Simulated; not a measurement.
## Pt wire along [100], 7 atoms a period: bands by functional and under strain

Aim: is the Pt wire along [100], 7 atoms a period a metal or a semiconductor?

Calculated with an electronic-structure code; DFT PBE, plane waves, PAW; relaxation of a wire's period, in the first sound run; inputs show where later runs differ.

Report form: the programs' logs are mostly left out.

### Step 1. Starting point

The cell holds 7 atoms: 7 Pt. Its edges and angles: a = 10.770 Å, b = 10.770 Å, c = 3.970 Å, α = 90.0°, β = 90.0°, γ = 90.0°. Vacuum lies along a and b. The structure's axis is c.

### Step 2. The relaxed wire

Band widths follow the bond lengths, so the wire is relaxed first. The atoms and the third cell vector are free; the box across stays fixed as vacuum. Moments are seeded so that a magnetic state can form if it lies lower. A Fermi-Dirac smearing is set since the result may be a metal. The pressure printed is a third of the stress's trace over the whole box, vacuum included; only the stress along the axis is relaxed.

input.yaml

```yaml
crystal:
  lattice:
    - [10.77, 0.0, 0.0]
    - [0.0, 10.77, 0.0]
    - [0.0, 0.0, 3.97]
  atoms:
    - { symbol: Pt, position: [0.315691736, 0.684308264, 0.0], spin: 0.48 }
    - { symbol: Pt, position: [0.5, 0.5, 0.0], spin: 0.48 }
    - { symbol: Pt, position: [0.684308264, 0.684308264, 0.0], spin: 0.48 }
    - { symbol: Pt, position: [0.315691736, 0.5, 0.5], spin: 0.48 }
    - { symbol: Pt, position: [0.5, 0.315691736, 0.5], spin: 0.48 }
    - { symbol: Pt, position: [0.5, 0.684308264, 0.5], spin: 0.48 }
    - { symbol: Pt, position: [0.684308264, 0.5, 0.5], spin: 0.48 }
magnetization:
  spin_polarized: true
kpoints:
  mp_grid: { grid: [1, 1, 21] }
scf:
  occupations: { method: fermi_dirac, width: 0.05 }
hamiltonian:
  xc: pbe
relax:
  cell: { fix: [a, b, alpha, beta, gamma] }
  max_steps: 60
```

Command:

```bash
> dft run input.yaml --threads 8 --pin off --max-ram 16384MiB --backend cpu --events-out ev --progress --plain --runs-dir out
```

The job ended after 4.2 min (8 threads of Arm Neoverse V1, shared host; peak memory 1.8 GiB).

Step by step:

```tsv
step	energy less that of the first step (eV)	largest force component (eV/Å)	pressure (GPa)	volume (Å³)
1	0.0000	1.9980	-4.22	460.49
2	-0.8689	1.1645	1.95	444.69
3	-1.1430	0.4778	-0.53	439.96
4	-1.3006	0.1836	-0.43	424.53
5	-1.4801	0.3623	-0.10	402.06
6	-1.6897	0.4086	-0.07	379.60
7	-2.0683	0.5989	-0.01	357.12
8	-2.7673	0.7920	0.08	334.56
9	-3.5340	0.8735	0.90	312.80
10	-3.7112	0.2444	1.07	298.54
11	-3.5503	0.9285	-2.44	313.49
12	-3.7876	0.1427	0.17	303.48
13	-3.8063	0.1623	0.06	304.23
14	-3.8113	0.0625	0.08	305.53
15	-3.8117	0.0060	0.05	305.48
16*	-3.8010	0.0068	0.05	305.48
```

Relaxation steps marked * repeat the geometry before them on a plane-wave basis chosen anew for their cell, so energy and pressure can jump there. Relaxation step 11 was tried and not accepted.

The run keeps the 4 symmetry operations that it works with, so distortions that break them were not tested.

```tsv
cell as run	before	after	change
c (Å)	3.970	2.634	-33.7 %
```

The atoms that moved most (Å, along periodic axes as changes of fractional coordinates times the final cell, across vacuum about the mean position):

```tsv
atom	dx	dy	dz	length
Pt6	0.000	0.645	0.000	0.645
Pt4	-0.304	-0.380	0.000	0.487
Pt7	0.304	-0.380	0.000	0.487
Pt3	0.310	0.032	0.000	0.311
Pt1	-0.310	0.032	0.000	0.311
Pt2	0.000	0.191	0.000	0.191
Pt5	0.000	-0.140	0.000	0.140
```

This step gave:

* energy at zero smearing: -87653.6727 eV
* cell length along the wire: 2.634 Å

The cell's length comes to 2.634 Å with no moment. That is -34 % against the start, more than a small adjustment. 9 contacts a cell pass between under 1.1 and over 1.27 times the sum of covalent radii, so the wire has rearranged from the shape that names it.

### Step 3. The perfect wire

This step: DFT PBE, plane waves, PAW; channels and complex bands of a perfect wire.

At the relaxed period the Bloch states of the perfect wire are found at each energy: those that move forward count the open channels, and those that decay describe how a disturbance dies away inside the wire itself. An energy step of 0.035 eV is under the 0.039 eV that the program asks for its thermal average at 300 K.

input.yaml

```yaml
crystal:
  lattice:
    - [10.77, 0.0, 0.0]
    - [0.0, 10.77, 0.0]
    - [0.0, 0.0, 2.6336403023]
  atoms:
    - { symbol: Pt, position: [0.286930258, 0.687247949, 0.0] }
    - { symbol: Pt, position: [0.5, 0.517771559, 0.0] }
    - { symbol: Pt, position: [0.713069742, 0.687247949, 0.0] }
    - { symbol: Pt, position: [0.287450589, 0.464707087, 0.5] }
    - { symbol: Pt, position: [0.5, 0.302709724, 0.5] }
    - { symbol: Pt, position: [0.5, 0.744225174, 0.5] }
    - { symbol: Pt, position: [0.712549411, 0.464707087, 0.5] }
kpoints:
  mp_grid: { grid: [1, 1, 31] }
  band_path: { path: ["Γ", Z], npoints: 50 }
scf:
  occupations: { method: fermi_dirac, width: 0.05 }
hamiltonian:
  xc: pbe
output:
  transmission:
    e_range: [-2, 2]
    de: 0.035
    kmesh: [1, 1]
    reduced_basis: true
    leads: [[0, 0]]
  dos: { e_range: [-5, 4] }
  write_potential: true
  write_density: true
  volumetric_format: npy
  elf: true
```

Elapsed: 7.2 min, on 8 threads; peak memory 4.5 GiB; 45 min of CPU time.

This step gave:

- energy at zero smearing: -87653.6654 eV
- channels at the energy nearest the Fermi level, one spin: 11
- conductance of the lead as this run defines it: 10.37 G₀
- band gap: 0 eV

The open channels of the lead, one spin by energy, zero at the Fermi level:

energy (eV), open channels of the lead, one spin and a bar from the least value:
```
   -2.000        6.0 
   -1.895       10.0 ###############
   -1.790       12.0 ######################
   -1.685       13.0 ##########################
   -1.615       13.0 ##########################
   -1.510       14.0 ##############################
   -1.405       14.0 ##############################
   -1.300       13.0 ##########################
   -1.195       13.0 ##########################
   -1.090       10.0 ###############
   -0.985        8.0 ########
   -0.915        8.0 ########
   -0.810        8.0 ########
   -0.705        6.0 
   -0.600        6.0 
   -0.495        8.0 ########
   -0.390       11.0 ###################
   -0.285       13.0 ##########################
   -0.215       12.0 ######################
   -0.110       11.0 ###################
   -0.005       11.0 ###################
    0.100       11.0 ###################
    0.205        8.0 ########
    0.310        7.0 ####
    0.415        8.0 ########
    0.485        8.0 ########
    0.590        7.0 ####
    0.695        6.0 
    0.800        6.0 
    0.905        6.0 
    1.010        6.0 
    1.115        6.0 
    1.185        6.0 
    1.290        6.0 
    1.395        6.0 
    1.500        6.0 
    1.605        6.0 
    1.710        6.0 
    1.815        6.0 
    1.885        7.0 ####
```

The slowest values at each energy, most degenerate partners merged, listed up to 1.5 1/Å. Table of Im kz of the slowest decaying states by energy, zero at the Fermi level:

```tsv
energy (eV)	decay 1 (Å⁻¹)	decay 2 (Å⁻¹)	decay 3 (Å⁻¹)	decay 4 (Å⁻¹)
-2.000	0.0355	0.0388	0.0679	0.0889
-1.790	0.0420	0.132	0.226	0.247
-1.615	0.0863	0.151	0.193	0.206
-1.405	0.107	0.129	0.217	0.219
-1.195	0.0943	0.147	0.200	0.252
-0.985	0.0373	0.0431	0.0990	0.123
-0.810	0.0576	0.0936	0.106	0.134
-0.600	0.0392	0.0752	0.0802	0.127
-0.390	0.0385	0.116	0.139	0.169
-0.215	0.0501	0.145	0.155	0.172
-0.005	0.0931	0.113	0.161	0.191
0.205	0.0362	0.0554	0.0614	0.0927
0.415	0.0672	0.0773	0.191	0.202
0.590	0.0576	0.126	0.134	0.245
0.800	0.105	0.159	0.165	0.170
1.010	0.119	0.177	0.191	0.246
1.185	0.119	0.184	0.201	0.300
1.395	0.110	0.186	0.207	0.320
1.605	0.0862	0.182	0.206	0.278
1.815	0.0254	0.171	0.199	0.217
```

Electronic bands along the path, in eV, zero at the Fermi level:

```tsv
point	band 60	band 61	band 62	band 63	band 64	band 65	band 66	band 67
Γ	-0.34	-0.30	-0.25	-0.17	0.20	0.26	0.32	0.34
halfway	-0.66	-0.45	-0.40	-0.30	-0.28	-0.23	0.18	1.34
Z	0.16	0.19	0.20	0.63	2.74	3.10	3.27	3.29
```

Valence density in the cb plane at fractional x = 0.500, with atoms of Pt within 0.2 Å of it. It is the smooth field of the valence electrons, not physical close to the nuclei.

Values in e/Å³, 24 rows by 14 columns, each cell a mean:
```
 0  0  0  0  0  0  0  0  0  0  0  0  0  0
 0  0  0  0  0  0  0  0  0  0  0  0  0  0
 0  0  0  0  0  0  0  0  0  0  0  0  0  0
 0  0  0  0  0  0  1  1  1  0  0  0  0  0
 0  0  1  1  2  3  4  5  4  3  2  1  1  0
 0  1  1  2  5  8 10 11 10  8  5  2  1  1
 0  1  1  2  5  7 10 10 10  7  5  2  1  1
 0  0  0  1  1  2  3  4  3  2  1  1  0  0
 0  0  0  0  0  0  1  1  1  0  0  0  0  0
 2  2  2  1  1  0  0  0  0  0  1  1  2  2
 9  8  6  4  2  1  0  0  0  1  2  4  6  8
12 11  9  5  3  1  1  0  1  1  3  5  9 11
 6  6  4  3  1  1  0  0  0  1  1  3  4  6
 1  1  1  1  1  0  0  0  0  0  1  1  1  1
 0  0  0  1  1  1  2  2  2  1  1  1  0  0
 0  0  1  1  3  5  7  8  7  5  3  1  1  0
 0  1  1  3  5  8 11 12 11  8  5  3  1  1
 0  0  1  1  3  5  7  8  7  5  3  1  1  0
 0  0  0  0  1  1  2  2  2  1  1  0  0  0
 0  0  0  0  0  0  0  0  0  0  0  0  0  0
 0  0  0  0  0  0  0  0  0  0  0  0  0  0
 0  0  0  0  0  0  0  0  0  0  0  0  0  0
 0  0  0  0  0  0  0  0  0  0  0  0  0  0
 0  0  0  0  0  0  0  0  0  0  0  0  0  0
```
Columns run along c (2.6 Å), rows up along b (10.8 Å). Atoms in or near the plane, at fractional coordinates: Pt at (0.00, 0.52), Pt at (0.50, 0.30), Pt at (0.50, 0.74).

ELF in the cb plane at fractional x = 0.500, with atoms of Pt within 0.2 Å of it. It is the smooth field of the valence electrons, not physical close to the nuclei.

Values, 24 rows by 14 columns, each cell a mean:
```
0.02 0.02 0.02 0.02 0.02 0.03 0.03 0.03 0.03 0.03 0.02 0.02 0.02 0.02
0.08 0.08 0.09 0.09 0.09 0.10 0.10 0.10 0.10 0.10 0.09 0.09 0.09 0.08
0.18 0.18 0.18 0.18 0.18 0.18 0.19 0.19 0.19 0.18 0.18 0.18 0.18 0.18
0.27 0.27 0.26 0.26 0.27 0.29 0.30 0.30 0.30 0.29 0.27 0.26 0.26 0.27
0.32 0.31 0.30 0.36 0.45 0.53 0.56 0.57 0.56 0.53 0.45 0.36 0.30 0.31
0.32 0.30 0.33 0.47 0.60 0.67 0.67 0.66 0.67 0.67 0.60 0.47 0.33 0.30
0.28 0.26 0.30 0.44 0.59 0.66 0.67 0.66 0.67 0.66 0.59 0.44 0.30 0.26
0.24 0.24 0.26 0.31 0.40 0.48 0.51 0.52 0.51 0.48 0.40 0.31 0.26 0.24
0.22 0.23 0.25 0.27 0.29 0.29 0.29 0.29 0.29 0.29 0.29 0.27 0.25 0.23
0.39 0.38 0.36 0.31 0.27 0.25 0.25 0.25 0.25 0.25 0.27 0.31 0.36 0.38
0.64 0.64 0.62 0.54 0.42 0.30 0.28 0.29 0.28 0.30 0.42 0.54 0.62 0.64
0.67 0.68 0.67 0.61 0.48 0.34 0.29 0.30 0.29 0.34 0.48 0.61 0.67 0.68
0.60 0.59 0.56 0.48 0.36 0.27 0.25 0.26 0.25 0.27 0.36 0.48 0.56 0.59
0.32 0.32 0.32 0.30 0.28 0.27 0.26 0.25 0.26 0.27 0.28 0.30 0.32 0.32
0.28 0.28 0.28 0.29 0.31 0.35 0.38 0.39 0.38 0.35 0.31 0.29 0.28 0.28
0.27 0.25 0.25 0.35 0.49 0.59 0.63 0.64 0.63 0.59 0.49 0.35 0.25 0.25
0.31 0.28 0.31 0.46 0.60 0.67 0.68 0.68 0.68 0.67 0.60 0.46 0.31 0.28
0.35 0.32 0.30 0.38 0.50 0.59 0.64 0.65 0.64 0.59 0.50 0.38 0.30 0.32
0.34 0.32 0.28 0.26 0.30 0.36 0.40 0.42 0.40 0.36 0.30 0.26 0.28 0.32
0.27 0.26 0.23 0.20 0.20 0.20 0.20 0.21 0.20 0.20 0.20 0.20 0.23 0.26
0.15 0.15 0.14 0.12 0.12 0.11 0.11 0.11 0.11 0.11 0.12 0.12 0.14 0.15
0.06 0.05 0.05 0.05 0.05 0.04 0.04 0.04 0.04 0.04 0.05 0.05 0.05 0.05
0.01 0.01 0.01 0.01 0.01 0.01 0.01 0.01 0.01 0.01 0.01 0.01 0.01 0.01
0.00 0.00 0.00 0.00 0.00 0.00 0.00 0.00 0.00 0.00 0.00 0.00 0.00 0.00
```
Columns run along c (2.6 Å), rows up along b (10.8 Å). Atoms in or near the plane, at fractional coordinates: Pt at (0.00, 0.52), Pt at (0.50, 0.30), Pt at (0.50, 0.74).

Electrostatic potential energy in the cb plane at fractional x = 0.500, with atoms of Pt within 0.2 Å of it. With pseudopotentials it is smooth inside the atoms' cores, unlike the true potential.

Ten even steps from '_' (-78 eV) to '@' (10 eV), each cell a mean:
```
@@@@@@@@@@@@@@@@@@@@@@@@@@@@
@@@@@@@@@@@@@@@@@@@@@@@@@@@@
@@@@@@@@@@@@@@@@@@@@@@@@@@@@
@@@@@@@@@@%%%%%%%%%%@@@@@@@@
@@@@%%##**==------==**##%%@@
@@%%##++::..______..::++##%%
@@%%##++--..______..--++##%%
@@@@%%%%**++======++**%%%%@@
@@@@@@@@@@@@%%%%%%@@@@@@@@@@
++++**##%%@@@@@@@@@@%%##**++
__..::--**%%%%@@%%%%**--::..
______::==##%%%%%%##==::____
..::--++##%%@@@@@@%%##++--::
######%%%%@@@@@@@@@@%%%%####
@@@@@@%%%%##******##%%%%@@@@
@@@@%%**==::......::==**%%@@
@@%%##==::__________::==##%%
@@@@%%**==::......::==**%%@@
@@@@@@%%%%##******##%%%%@@@@
@@@@@@@@@@@@@@@@@@@@@@@@@@@@
@@@@@@@@@@@@@@@@@@@@@@@@@@@@
@@@@@@@@@@@@@@@@@@@@@@@@@@@@
@@@@@@@@@@@@@@@@@@@@@@@@@@@@
@@@@@@@@@@@@@@@@@@@@@@@@@@@@
```
Columns run along c (2.6 Å; values clipped at the 3rd and 97th percentile), rows up along b (10.8 Å). Atoms in or near the plane, at fractional coordinates: Pt at (0.00, 0.52), Pt at (0.50, 0.30), Pt at (0.50, 0.74).

By hand: the program gives 6.9269 × 10^14 S/m² over the cell's cross-section of 115.99 Å² = 1.160 × 10^-18 m², so one cell conducts 8.035 × 10^-4 S. Divided by G0 = 2e²/h = 7.748 × 10^-5 S this is 10.4 G0, a resistance of 1.24 kΩ.

At the computed energy nearest the Fermi level there are 11 channels a spin, and the thermal average gives 10.4 G₀.

### Step 4. Another level of theory, level LDA, cutoff 420 eV

This step: DFT LDA, plane waves, PAW; bands of a perfect wire at the PBE geometry.

The atoms stay at the PBE geometry and the functional changes. At fixed atoms LDA and the gradient-corrected functionals usually give like bands; this run checks that. Against the first PBE run of this kind, the mesh along the wire has 23 points against 31.

input.yaml, the sections that differ from step 3:

```yaml
kpoints:
  mp_grid: { grid: [1, 1, 23] }
  band_path: { path: ["Γ", Z], npoints: 50 }
hamiltonian:
  xc: lda
# crystal, scf: as in step 3
# output: removed
```

Run time: 14 s. Hardware: 8 threads; peak memory 1.5 GiB.

Numbers from this step:

| Quantity | Value |
| --- | --- |
| energy at zero smearing | -85705.1981 eV |

The electronic bands at the labelled points (eV, zero at the Fermi level):

```tsv
point	band 60	band 61	band 62	band 63	band 64	band 65	band 66	band 67
Γ	-0.33	-0.31	-0.22	-0.19	0.21	0.27	0.30	0.36
halfway	-0.64	-0.44	-0.39	-0.28	-0.27	-0.23	0.18	1.30
Z	0.17	0.19	0.20	0.62	2.72	3.08	3.24	3.27
```

Bands cross the Fermi level, as under PBE at the relaxed period.

### Step 5. Levels at the same atoms, level PBEsol, cutoff 420 eV

This step: DFT PBEsol, plane waves, PAW; bands of a perfect wire at the PBE geometry.

Changes to input.yaml since step 4:

```diff
@@ -19,2 +19,2 @@
 hamiltonian:
-  xc: lda
+  xc: pbesol
```

The job ended after 14 s (8 threads; peak memory 1.5 GiB; 1.8 min of CPU time).

The electronic bands at the labelled points (eV, zero at the Fermi level):

```tsv
point	band 60	band 61	band 62	band 63	band 64	band 65	band 66	band 67
Γ	-0.34	-0.30	-0.23	-0.18	0.21	0.26	0.33	0.35
halfway	-0.65	-0.44	-0.39	-0.29	-0.27	-0.23	0.18	1.32
Z	0.17	0.19	0.20	0.63	2.70	3.08	3.23	3.25
```

Bands cross the Fermi level, as under PBE at the relaxed period.

### Step 6. Levels at the same atoms, level r2SCAN, cutoff 500 eV

This step: DFT r2SCAN, plane waves, PAW; bands of a perfect wire at the PBE geometry.

The atoms stay at the PBE geometry and the functional changes. r2SCAN also reads the kinetic-energy density; it often gives larger moments and wider gaps than PBE, at a higher cost. Against the first PBE run of this kind, the cutoff is 500 eV against 420 and the mesh along the wire has 23 points against 31.

Changes to input.yaml since step 5:

```diff
@@ -19,2 +19,2 @@
 hamiltonian:
-  xc: pbesol
+  xc: r2scan
```

The job ended after 24 s (8 threads; peak memory 2.2 GiB; 3.2 min of CPU time).

Electronic bands along the path, in eV, zero at the Fermi level:

```tsv
point	band 60	band 61	band 62	band 63	band 64	band 65	band 66	band 67
Γ	-0.37	-0.32	-0.26	-0.15	0.17	0.25	0.34	0.36
halfway	-0.71	-0.48	-0.45	-0.33	-0.30	-0.22	0.22	1.46
Z	0.17	0.20	0.20	0.68	2.95	3.32	3.49	3.50
```

Bands cross the Fermi level, as under PBE at the relaxed period.

### Step 7. With spin-orbit coupling

This step: DFT PBE, plane waves, fully relativistic PAW; bands of a perfect wire with spin-orbit coupling.

Spin-orbit coupling mixes the spins and splits bands that cross or touch without it, so it can open or close channels. Fully relativistic datasets take the place of the scalar ones. Against the first PBE run of this kind, the mesh along the wire has 19 points against 31.

Changes to input.yaml since step 6:

```diff
@@ -14,3 +14,3 @@
 kpoints:
-  mp_grid: { grid: [1, 1, 23] }
+  mp_grid: { grid: [1, 1, 19] }
   band_path: { path: ["Γ", Z], npoints: 50 }
@@ -19,2 +19,6 @@
 hamiltonian:
-  xc: r2scan
+  xc: pbe
+  pseudopotentials: { kind: paw_fr }
+magnetization:
+  noncollinear: true
+  spin_orbit: true
```

The job ended after 2.1 min (8 threads; peak memory 5.5 GiB).

This step gave:

| Property | Result |
| --- | --- |
| energy at zero smearing | -87896.1786 eV |

Electronic bands along the path, in eV, zero at the Fermi level:

```tsv
point	band 124	band 125	band 126	band 127	band 128	band 129	band 130	band 131
Γ	-0.24	-0.15	-0.15	0.05	0.05	0.15	0.15	0.34
halfway	-0.43	-0.33	-0.31	-0.26	-0.22	-0.06	-0.04	0.11
Z	0.30	0.59	0.59	2.56	2.56	3.00	3.00	3.05
```

Bands cross the Fermi level, as under PBE at the relaxed period, with no moment.

### Step 8. At a strained period, period over the relaxed period 1.06, k-mesh 1×1×22

This step: DFT PBE, plane waves, PAW; relaxation at a fixed period.

The period is set to 1.06 times the relaxed one and the atoms relax within it: strain changes bond lengths and angles, which shifts the bands against each other. Against the first PBE run of this kind, the mesh along the wire has 22 points against 31.

The cell differs from the one that the last finished run ended in (c 2.634 → 2.792 Å).

input.yaml

```yaml
crystal:
  lattice:
    - [10.77, 0.0, 0.0]
    - [0.0, 10.77, 0.0]
    - [0.0, 0.0, 2.7916587204]
  atoms:
    - { symbol: Pt, position: [0.286930258, 0.687247949, 0.0], spin: 0.48 }
    - { symbol: Pt, position: [0.5, 0.517771559, 0.0], spin: 0.48 }
    - { symbol: Pt, position: [0.713069742, 0.687247949, 0.0], spin: 0.48 }
    - { symbol: Pt, position: [0.287450589, 0.464707087, 0.5], spin: 0.48 }
    - { symbol: Pt, position: [0.5, 0.302709724, 0.5], spin: 0.48 }
    - { symbol: Pt, position: [0.5, 0.744225174, 0.5], spin: 0.48 }
    - { symbol: Pt, position: [0.712549411, 0.464707087, 0.5], spin: 0.48 }
magnetization:
  spin_polarized: true
kpoints:
  mp_grid: { grid: [1, 1, 22] }
  band_path: { path: ["Γ", Z], npoints: 50 }
scf:
  occupations: { method: fermi_dirac, width: 0.05 }
hamiltonian:
  xc: pbe
relax:
  max_steps: 40
  f_tol: 0.02
output:
  stress: true
```

It took 2 min on 8 threads; peak memory 2.1 GiB; 15 min of CPU time.

[end of part 1 of 2]

[Logs are printed without paths, hosts, clocks, repeated set-up lines and the standing remarks that a program may print on its own settings, such as how far it seeks lower states.]

[Hosts, paths, dates, database ids (printed as entryN), source tags and the programs' standing remarks are cut or masked in the printed files.]
